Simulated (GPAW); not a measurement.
**SbBr3 monolayer in an electric field**

How does SbBr3 monolayer screen a perpendicular field?

Main program and level: GPAW 26.7.0; GPAW, PAW setups; layer in a repeated cell with vacuum, relaxation of atoms and in-plane cell, in the first sound run; inputs show where later runs differ.

### Step 1. Starting point

The cell holds 8 atoms: 6 Br and 2 Sb. Cell: a = 6.432 Å, b = 6.432 Å, c = 18.933 Å, α = 90.0°, β = 90.0°, γ = 120.0°. Vacuum lies along c.

### Step 2. Relaxation

Forces are removed first; all later runs use this geometry.

The input, run.py:

```python
import json
import numpy as np
from ase import Atoms
from ase.filters import FrechetCellFilter
from ase.optimize import BFGS
from gpaw import GPAW, PW

slab = Atoms(
    ['Br', 'Br', 'Br', 'Sb', 'Sb', 'Br', 'Br', 'Br'],
    positions=[
        [4.11632, 0.00000, 8.00000],
        [-2.05816, 3.56484, 8.00000],
        [1.15772, 2.00522, 8.00000],
        [-0.00000, 3.71337, 9.46644],
        [3.21588, 1.85669, 9.46644],
        [2.31543, 0.00000, 10.93288],
        [-1.15772, 2.00522, 10.93288],
        [2.05816, 3.56484, 10.93288]],
    cell=[[6.43175, 0.0, 0.0], [-3.21588, 5.57006, 0.0], [0.0, 0.0, 18.9329]],
    pbc=[True, True, True])

slab.calc = GPAW(mode=PW(600), xc='PBE', kpts={'size': (6, 6, 1), 'gamma': True},
                 occupations={'name': 'fermi-dirac', 'width': 0.05}, nbands='160%',
                 convergence={'density': 1e-05}, maxiter=200,
                 symmetry={'tolerance': 1e-3}, txt='slab.txt')
result = {}
# The in-plane cell is free; stress needs a cell that repeats along all three vectors
path = []
opt = BFGS(FrechetCellFilter(slab, mask=[1, 1, 0, 0, 0, 1]), maxstep=0.2)
opt.attach(lambda: path.append((slab.get_potential_energy(), slab.positions.tolist(), slab.get_forces().tolist())))
result['relaxed'] = bool(opt.run(fmax=0.02, steps=45))
result['path'] = path
result['cell'] = slab.cell.tolist()
print('in-plane lattice', slab.cell.cellpar().round(4)[[0, 1, 5]])
energy = slab.get_potential_energy()
fermi = slab.calc.get_fermi_level()
v = slab.calc.get_electrostatic_potential().mean((0, 1)) - fermi
n = slab.calc.get_pseudo_density().mean((0, 1))
L = slab.cell[2, 2]
z = np.arange(len(v)) * L / len(v)
low, high = slab.positions[:, 2].min(), slab.positions[:, 2].max()
below, above = np.interp([low - 5.8, high + 5.8], z, v)
slopes = [np.interp(x, z, np.gradient(v, z)) for x in (low - 5.8, high + 5.8)]
eps = np.array([[slab.calc.get_eigenvalues(k, s) for k in range(len(slab.calc.get_ibz_k_points()))]
                for s in range(slab.calc.get_number_of_spins())]) - fermi
top, bottom = eps[eps < 0].max(), eps[eps > 0].min()
dipole = slab.get_dipole_moment()[2]
print(f'energy {energy:.4f} eV, Fermi level {fermi:.4f} eV, dipole {dipole:.5f} e A')
print(f'potential 5.8 A off the faces, from the Fermi level: lower {below:.4f} eV, upper {above:.4f} eV')
print(f'slope of the potential there: lower {slopes[0]:.5f}, upper {slopes[1]:.5f} eV/A')
print(f'nearest levels on the mesh: {top:.4f} and {bottom:.4f} eV')
print('magnetic moment', round(slab.get_magnetic_moment(), 3))
result.update(energy=energy, fermi=fermi, dipole=dipole, below=below, above=above, slopes=slopes, edges=[top, bottom],
              z=z.tolist(), v=v.tolist(), n=n.tolist(), positions=slab.positions.tolist(),
              forces=slab.get_forces(apply_constraint=False).tolist(), moments=slab.get_magnetic_moments().tolist())
json.dump(result, open('result.json', 'w'))
```

Run with:

```
$ OMP_NUM_THREADS=1 OPENBLAS_NUM_THREADS=1 python run.py
```

The program printed:

```text
Step          Energy          fmax
BFGS:    0      -18.714295        3.997259
BFGS:    1      -20.307138        3.163023
BFGS:    2      -23.014806        1.080463
BFGS:    3      -23.240573        0.596545
BFGS:    4      -23.269856        0.418470
BFGS:    5      -23.279484        0.359477
BFGS:    6      -23.310809        0.292646
BFGS:    7      -23.363203        0.368387
BFGS:    8      -23.443321        0.367201
BFGS:    9      -23.513126        0.236465
BFGS:   10      -23.538324        0.086064
BFGS:   11      -23.540776        0.059549
BFGS:   12      -23.541224        0.057361
BFGS:   13      -23.541831        0.054623
BFGS:   14      -23.543261        0.047954
BFGS:   15      -23.545952        0.052726
BFGS:   16      -23.549408        0.048889
BFGS:   17      -23.551458        0.023575
BFGS:   18      -23.551925        0.004858
in-plane lattice [  7.2045   7.2045 120.    ]
energy -23.5519 eV, Fermi level -3.0664 eV, dipole -0.00077 e A
potential 5.8 A off the faces, from the Fermi level: lower 5.6455 eV, upper 5.6460 eV
slope of the potential there: lower -0.00012, upper -0.00014 eV/A
nearest levels on the mesh: -1.1669 and 1.3276 eV
magnetic moment 0.0
```

Elapsed: 25 min, on 1 thread of AMD EPYC 9B45 (Zen 5), shared host; peak memory 1.2 GiB.

Numbers from this step:

```yaml
dipole_along_the_normal: -7.67e-4 e·Å
levels_nearest_the_fermi_level_on_the_mesh: -1.167, 1.328 eV from the Fermi level
```

The electrostatic potential energy of an electron (without an applied field's), less the Fermi level, planar mean by z:

| z (Å) | electrostatic potential energy of an electron (without an applied field's), less the Fermi level, planar mean (eV) |
| --- | --- |
| 0.0 | 5.65 |
| 0.5 | 5.65 |
| 1.0 | 5.65 |
| 1.5 | 5.65 |
| 2.0 | 5.65 |
| 2.5 | 5.65 |
| 3.0 | 5.65 |
| 3.5 | 5.65 |
| 4.0 | 5.65 |
| 4.5 | 5.64 |
| 5.0 | 5.64 |
| 5.5 | 5.62 |
| 6.0 | 5.53 |
| 6.5 | 5.06 |
| 7.0 | 2.82 |
| 7.5 | -4.97 |
| 8.0 | -7.78 |
| 8.5 | -1.14 |
| 9.0 | -3.09 |
| 9.5 | -7.25 |
| 10.0 | -2.35 |
| 10.5 | -1.65 |
| 11.0 | -8.47 |
| 11.5 | -3.63 |
| 12.0 | 3.35 |
| 12.5 | 5.18 |
| 13.0 | 5.55 |
| 13.5 | 5.63 |
| 14.0 | 5.64 |
| 14.5 | 5.65 |
| 15.0 | 5.65 |
| 15.5 | 5.65 |
| 16.0 | 5.65 |
| 16.5 | 5.65 |
| 17.0 | 5.65 |
| 17.5 | 5.65 |
| 18.0 | 5.65 |
| 18.5 | 5.65 |

The pseudo valence density, planar mean oscillates, so the rows of the table below give means over windows of 0.5 Å about each position, cut where the curve ends. Its maxima inside the range that stand out by 2 % of the span (Å: e/Å³): 8.24: 0.296, 9.47: 0.712, 10.69: 0.296. Its minima: 8.77: 0.227, 10.17: 0.227.

Table of pseudo valence density, planar mean by z; means over each step:

| z (Å) | pseudo valence density, planar mean (e/Å³) |
| --- | --- |
| 4.5 | 6.5e-5 |
| 5.0 | 3.1e-4 |
| 5.5 | 0.00156 |
| 6.0 | 0.00777 |
| 6.5 | 0.0381 |
| 7.0 | 0.145 |
| 7.5 | 0.257 |
| 8.0 | 0.277 |
| 8.5 | 0.259 |
| 9.0 | 0.344 |
| 9.5 | 0.611 |
| 10.0 | 0.308 |
| 10.5 | 0.266 |
| 11.0 | 0.273 |
| 11.5 | 0.252 |
| 12.0 | 0.124 |
| 12.5 | 0.0302 |
| 13.0 | 0.00623 |
| 13.5 | 0.00127 |
| 14.0 | 2.6e-4 |
| 14.5 | 5.4e-5 |

The relaxation lowered the energy of the cell by 4.84 eV (energies extrapolated to zero smearing; the optimiser's log prints free energies). The largest force left on a free atom is 0.0023 eV/Å.

### Step 3. Plane waves, PBE

With the geometry fixed, the planar mean of the potential gives the vacuum level on each side.

This step: GPAW, PAW setups; slab in vacuum (GPAW 26.7.0).

The cell differs from the one that the last finished run ended in (c 18.933 → 19.307 Å).

The input, run.py:

```python
import json
import numpy as np
from ase import Atoms
from gpaw import GPAW, PW

slab = Atoms(
    ['Br', 'Br', 'Br', 'Sb', 'Sb', 'Br', 'Br', 'Br'],
    positions=[
        [4.62230, 0.00000, 8.00000],
        [-2.31115, 4.00303, 8.00000],
        [1.29112, 2.23627, 8.00000],
        [0.00000, 4.15953, 9.65333],
        [3.60226, 2.07977, 9.65333],
        [2.58222, 0.00000, 11.30667],
        [-1.29111, 2.23627, 11.30667],
        [2.31115, 4.00303, 11.30667]],
    cell=[[7.20452, 0.0, 0.0], [-3.60226, 6.23929, 0.0], [0.0, 0.0, 19.3067]],
    pbc=[True, True, False])

slab.calc = GPAW(mode=PW(400), xc='PBE', kpts={'size': (6, 6, 1), 'gamma': True},
                 occupations={'name': 'fermi-dirac', 'width': 0.05}, nbands='160%',
                 convergence={'density': 1e-05}, maxiter=200,
                 poissonsolver={'dipolelayer': 'xy'},
                 symmetry={'tolerance': 1e-3}, txt='slab.txt')
result = {}
energy = slab.get_potential_energy()
fermi = slab.calc.get_fermi_level()
v = slab.calc.get_electrostatic_potential().mean((0, 1)) - fermi
n = slab.calc.get_pseudo_density().mean((0, 1))
L = slab.cell[2, 2]
z = np.arange(len(v)) * L / len(v)
low, high = slab.positions[:, 2].min(), slab.positions[:, 2].max()
below, above = np.interp([low - 5.8, high + 5.8], z, v)
slopes = [np.interp(x, z, np.gradient(v, z)) for x in (low - 5.8, high + 5.8)]
eps = np.array([[slab.calc.get_eigenvalues(k, s) for k in range(len(slab.calc.get_ibz_k_points()))]
                for s in range(slab.calc.get_number_of_spins())]) - fermi
top, bottom = eps[eps < 0].max(), eps[eps > 0].min()
dipole = slab.get_dipole_moment()[2]
print(f'energy {energy:.4f} eV, Fermi level {fermi:.4f} eV, dipole {dipole:.5f} e A')
print(f'potential 5.8 A off the faces, from the Fermi level: lower {below:.4f} eV, upper {above:.4f} eV')
print(f'slope of the potential there: lower {slopes[0]:.5f}, upper {slopes[1]:.5f} eV/A')
print(f'nearest levels on the mesh: {top:.4f} and {bottom:.4f} eV')
print('magnetic moment', round(slab.get_magnetic_moment(), 3))
result.update(energy=energy, fermi=fermi, dipole=dipole, below=below, above=above, slopes=slopes, edges=[top, bottom],
              z=z.tolist(), v=v.tolist(), n=n.tolist(), positions=slab.positions.tolist(),
              forces=slab.get_forces(apply_constraint=False).tolist(), moments=slab.get_magnetic_moments().tolist())
json.dump(result, open('result.json', 'w'))
```

The program printed:

```text
energy -23.2817 eV, Fermi level -2.8373 eV, dipole -0.00102 e A
potential 5.8 A off the faces, from the Fermi level: lower 5.3652 eV, upper 5.3692 eV
slope of the potential there: lower -0.00000, upper 0.00000 eV/A
nearest levels on the mesh: -1.4463 and 1.0492 eV
magnetic moment 0.0
```

Elapsed: 56 s, on 1 thread; peak memory 0.47 GiB.

Numbers from this step:

* dipole along the normal: -0.001020 e·Å
* levels nearest the Fermi level on the mesh: -1.446, 1.049 eV from the Fermi level
* upper work function: 5.369 eV
* lower work function: 5.365 eV
* upper ionisation energy: 6.816 eV

The electrostatic potential energy of an electron (without an applied field's), less the Fermi level, planar mean by z:

| z (Å) | electrostatic potential energy of an electron (without an applied field's), less the Fermi level, planar mean (eV) |
| --- | --- |
| 0.0 | 5.37 |
| 0.5 | 5.37 |
| 1.0 | 5.37 |
| 1.5 | 5.37 |
| 2.0 | 5.37 |
| 2.5 | 5.37 |
| 3.0 | 5.37 |
| 3.5 | 5.37 |
| 4.0 | 5.36 |
| 4.5 | 5.36 |
| 5.0 | 5.36 |
| 5.5 | 5.35 |
| 6.0 | 5.30 |
| 6.5 | 5.04 |
| 7.0 | 3.78 |
| 7.5 | -1.61 |
| 8.0 | -9.15 |
| 8.5 | -3.29 |
| 9.0 | -1.63 |
| 9.5 | -6.91 |
| 10.0 | -4.84 |
| 10.5 | -1.04 |
| 11.0 | -6.27 |
| 11.5 | -7.42 |
| 12.0 | 1.30 |
| 12.5 | 4.51 |
| 13.0 | 5.20 |
| 13.5 | 5.33 |
| 14.0 | 5.36 |
| 14.5 | 5.37 |
| 15.0 | 5.37 |
| 15.5 | 5.37 |
| 16.0 | 5.37 |
| 16.5 | 5.37 |
| 17.0 | 5.37 |
| 17.5 | 5.37 |
| 18.0 | 5.37 |
| 18.5 | 5.37 |
| 19.0 | 5.37 |

Pseudo valence density, planar mean against z:

| z (Å) | pseudo valence density, planar mean (e/Å³) |
| --- | --- |
| 0.00 | 0 |
| 0.64 | 0 |
| 1.29 | 0 |
| 1.93 | 0 |
| 2.57 | 0 |
| 3.22 | 8.5e-7 |
| 3.86 | 4.2e-6 |
| 4.50 | 3.2e-5 |
| 5.36 | 4.8e-4 |
| 6.01 | 0.00368 |
| 6.65 | 0.0290 |
| 7.29 | 0.179 |
| 7.94 | 0.257 |
| 8.58 | 0.277 |
| 9.22 | 0.325 |
| 9.87 | 0.559 |
| 10.51 | 0.238 |
| 11.15 | 0.273 |
| 11.80 | 0.249 |
| 12.44 | 0.0567 |
| 13.09 | 0.00732 |
| 13.73 | 9.4e-4 |
| 14.59 | 6.3e-5 |
| 15.23 | 8.7e-6 |
| 15.87 | 1.0e-6 |
| 16.52 | 0 |
| 17.16 | 0 |
| 17.81 | 0 |
| 18.45 | 0 |
| 19.09 | 0 |

The layer is gapped, so the Fermi level lies somewhere inside the gap, set by smearing and numerics, and these work functions are no property of the material; the band edges below the vacuum level are. The potential is flat to 3.7e-6 eV/Å where it is read, so the vacuum is wide enough.

### Step 4. In a field

A uniform field along the normal polarises the slab; the atoms stay fixed, so this is the electronic response alone.

Changes to run.py since step 3:

```diff
@@ -4,2 +4,3 @@
 from gpaw import GPAW, PW
+from gpaw.external import ConstantElectricField
 
@@ -23,2 +24,3 @@
                  poissonsolver={'dipolelayer': 'xy'},
+                 external=ConstantElectricField(-0.2, [0, 0, 1]),
                  symmetry={'tolerance': 1e-3}, txt='slab.txt')
```

The program printed:

```text
energy -23.3058 eV, Fermi level -2.8595 eV, dipole -0.24162 e A
potential 5.8 A off the faces, from the Fermi level: lower 4.9037 eV, upper 5.8763 eV
slope of the potential there: lower 0.00000, upper 0.00000 eV/A
nearest levels on the mesh: -1.4254 and 1.0699 eV
magnetic moment 0.0
```

Run time: 2.3 min. Hardware: 1 thread; peak memory 0.74 GiB.

This step gave:

| Property | Result |
| --- | --- |
| dipole along the normal | -0.2416 e·Å |
| levels nearest the Fermi level on the mesh | -1.425, 1.070 eV from the Fermi level |
| potential below the slab, the applied field's own ramp left out | 4.904 eV from the Fermi level |
| potential above the slab, the applied field's own ramp left out | 5.876 eV from the Fermi level |

Electrostatic potential energy of an electron (without an applied field's), less the Fermi level, planar mean against z:

| z (Å) | electrostatic potential energy of an electron (without an applied field's), less the Fermi level, planar mean (eV) |
| --- | --- |
| 0 | 5.39 |
| 1 | 4.90 |
| 2 | 4.90 |
| 3 | 4.90 |
| 4 | 4.90 |
| 5 | 4.90 |
| 6 | 4.84 |
| 7 | 3.37 |
| 8 | -9.43 |
| 9 | -1.72 |
| 10 | -4.76 |
| 11 | -6.01 |
| 12 | 1.72 |
| 13 | 5.69 |
| 14 | 5.87 |
| 15 | 5.88 |
| 16 | 5.88 |
| 17 | 5.88 |
| 18 | 5.88 |
| 19 | 5.78 |

Force by atom:

| atom | x (eV/Å) | y (eV/Å) | z (eV/Å) | size |
| --- | --- | --- | --- | --- |
| Br1 | -0.020 | 0.000 | 0.038 | 0.043 |
| Br2 | 0.010 | -0.018 | 0.038 | 0.043 |
| Br3 | 0.010 | 0.018 | 0.038 | 0.043 |
| Sb4 | 0.000 | 0.000 | -0.127 | 0.127 |
| Sb5 | 0.000 | 0.000 | -0.127 | 0.127 |
| Br6 | -0.029 | 0.000 | 0.046 | 0.054 |
| Br7 | 0.014 | -0.025 | 0.046 | 0.054 |
| Br8 | 0.014 | 0.025 | 0.046 | 0.054 |

The dipole is now -0.242 e Å, against -0.0010 in the run without a field.

### Step 5. In a field

Changes to run.py since step 4:

```diff
@@ -24,3 +24,3 @@
                  poissonsolver={'dipolelayer': 'xy'},
-                 external=ConstantElectricField(-0.2, [0, 0, 1]),
+                 external=ConstantElectricField(-0.1, [0, 0, 1]),
                  symmetry={'tolerance': 1e-3}, txt='slab.txt')
```

The program printed:

```text
energy -23.2877 eV, Fermi level -2.8668 eV, dipole -0.12079 e A
potential 5.8 A off the faces, from the Fermi level: lower 5.1537 eV, upper 5.6399 eV
slope of the potential there: lower 0.00000, upper 0.00000 eV/A
nearest levels on the mesh: -1.4172 and 1.0783 eV
magnetic moment 0.0
```

Run time: 2.3 min. Hardware: 1 thread; peak memory 0.74 GiB.

This step gave:

```
dipole along the normal                                         : -0.1208 e·Å
levels nearest the Fermi level on the mesh                      : -1.417, 1.078 eV from the Fermi level
potential below the slab, the applied field's own ramp left out : 5.154 eV from the Fermi level
potential above the slab, the applied field's own ramp left out : 5.640 eV from the Fermi level
```

Electrostatic potential energy of an electron (without an applied field's), less the Fermi level, planar mean against z:

| z (Å) | electrostatic potential energy of an electron (without an applied field's), less the Fermi level, planar mean (eV) |
| --- | --- |
| 0 | 5.40 |
| 1 | 5.15 |
| 2 | 5.15 |
| 3 | 5.15 |
| 4 | 5.15 |
| 5 | 5.15 |
| 6 | 5.09 |
| 7 | 3.59 |
| 8 | -9.27 |
| 9 | -1.65 |
| 10 | -4.78 |
| 11 | -6.12 |
| 12 | 1.53 |
| 13 | 5.46 |
| 14 | 5.63 |
| 15 | 5.64 |
| 16 | 5.64 |
| 17 | 5.64 |
| 18 | 5.64 |
| 19 | 5.59 |

Force by atom:

| atom | x (eV/Å) | y (eV/Å) | z (eV/Å) | size |
| --- | --- | --- | --- | --- |
| Br1 | -0.0081 | 0.0000 | 0.0180 | 0.0197 |
| Br2 | 0.0041 | -0.0070 | 0.0180 | 0.0197 |
| Br3 | 0.0040 | 0.0070 | 0.0180 | 0.0197 |
| Sb4 | 0.0000 | 0.0000 | -0.0638 | 0.0638 |
| Sb5 | 0.0000 | 0.0000 | -0.0638 | 0.0638 |
| Br6 | -0.0163 | 0.0000 | 0.0242 | 0.0292 |
| Br7 | 0.0081 | -0.0141 | 0.0242 | 0.0292 |
| Br8 | 0.0081 | 0.0141 | 0.0242 | 0.0292 |

The dipole is now -0.121 e Å, against -0.0010 in the run without a field.

### Step 6. Field on

Changes to run.py since step 5:

```diff
@@ -24,3 +24,3 @@
                  poissonsolver={'dipolelayer': 'xy'},
-                 external=ConstantElectricField(-0.1, [0, 0, 1]),
+                 external=ConstantElectricField(-0.05, [0, 0, 1]),
                  symmetry={'tolerance': 1e-3}, txt='slab.txt')
```

The program printed:

```text
energy -23.2832 eV, Fermi level -2.8687 eV, dipole -0.06039 e A
potential 5.8 A off the faces, from the Fermi level: lower 5.2770 eV, upper 5.5201 eV
slope of the potential there: lower 0.00000, upper 0.00000 eV/A
nearest levels on the mesh: -1.4151 and 1.0804 eV
magnetic moment 0.0
```

Run time: 2.3 min. Hardware: 1 thread; peak memory 0.74 GiB.

### Step 7. In a field

Changes to run.py since step 6:

```diff
@@ -24,3 +24,3 @@
                  poissonsolver={'dipolelayer': 'xy'},
-                 external=ConstantElectricField(-0.05, [0, 0, 1]),
+                 external=ConstantElectricField(0.05, [0, 0, 1]),
                  symmetry={'tolerance': 1e-3}, txt='slab.txt')
```

The program printed:

```text
energy -23.2832 eV, Fermi level -2.8688 eV, dipole 0.06038 e A
potential 5.8 A off the faces, from the Fermi level: lower 5.5202 eV, upper 5.2771 eV
slope of the potential there: lower -0.00000, upper -0.00000 eV/A
nearest levels on the mesh: -1.4150 and 1.0806 eV
magnetic moment 0.0
```

Elapsed: 2.3 min, on 1 thread; peak memory 0.74 GiB.

### Step 8. Field on

Changes to run.py since step 7:

```diff
@@ -24,3 +24,3 @@
                  poissonsolver={'dipolelayer': 'xy'},
-                 external=ConstantElectricField(0.05, [0, 0, 1]),
+                 external=ConstantElectricField(0.1, [0, 0, 1]),
                  symmetry={'tolerance': 1e-3}, txt='slab.txt')
```

The program printed:

```text
energy -23.2877 eV, Fermi level -2.8669 eV, dipole 0.12078 e A
potential 5.8 A off the faces, from the Fermi level: lower 5.6401 eV, upper 5.1539 eV
slope of the potential there: lower -0.00000, upper -0.00000 eV/A
nearest levels on the mesh: -1.4170 and 1.0784 eV
magnetic moment 0.0
```

The job ended after 2.3 min (1 thread; peak memory 0.74 GiB).

The electrostatic potential energy of an electron (without an applied field's), less the Fermi level, planar mean by z:

z (Å), electrostatic potential energy of an electron (without an applied field's), less the Fermi level, planar mean (eV) and a bar from the least value:
```
      0.0       5.40 ##############################
      0.5       5.64 ##############################
      1.0       5.64 ##############################
      1.5       5.64 ##############################
      2.0       5.64 ##############################
      2.5       5.64 ##############################
      3.0       5.64 ##############################
      3.5       5.64 ##############################
      4.0       5.64 ##############################
      4.5       5.64 ##############################
      5.0       5.64 ##############################
      5.5       5.63 ##############################
      6.0       5.57 ##############################
      6.5       5.31 #############################
      7.0       4.03 ###########################
      7.5      -1.39 ################
      8.0      -8.97 
      8.5      -3.15 ############
      9.0      -1.54 ###############
      9.5      -6.86 ####
     10.0      -4.84 ########
     10.5      -1.09 ################
     11.0      -6.37 #####
     11.5      -7.56 ###
     12.0       1.13 #####################
     12.5       4.31 ###########################
     13.0       4.99 #############################
     13.5       5.12 #############################
     14.0       5.15 #############################
     14.5       5.15 #############################
     15.0       5.15 #############################
     15.5       5.15 #############################
     16.0       5.15 #############################
     16.5       5.15 #############################
     17.0       5.15 #############################
     17.5       5.15 #############################
     18.0       5.15 #############################
     18.5       5.15 #############################
     19.0       5.20 #############################
```

The dipole is now 0.121 e Å, against -0.0010 in the run without a field.

[end of part 1 of 2]

[Logs are printed without paths, hosts, clocks, repeated set-up lines and the standing remarks that a program may print on its own settings, such as how far it seeks lower states.]

[Hosts, paths, dates, database ids (printed as entryN), source tags and the programs' standing remarks are cut or masked in the printed files.]
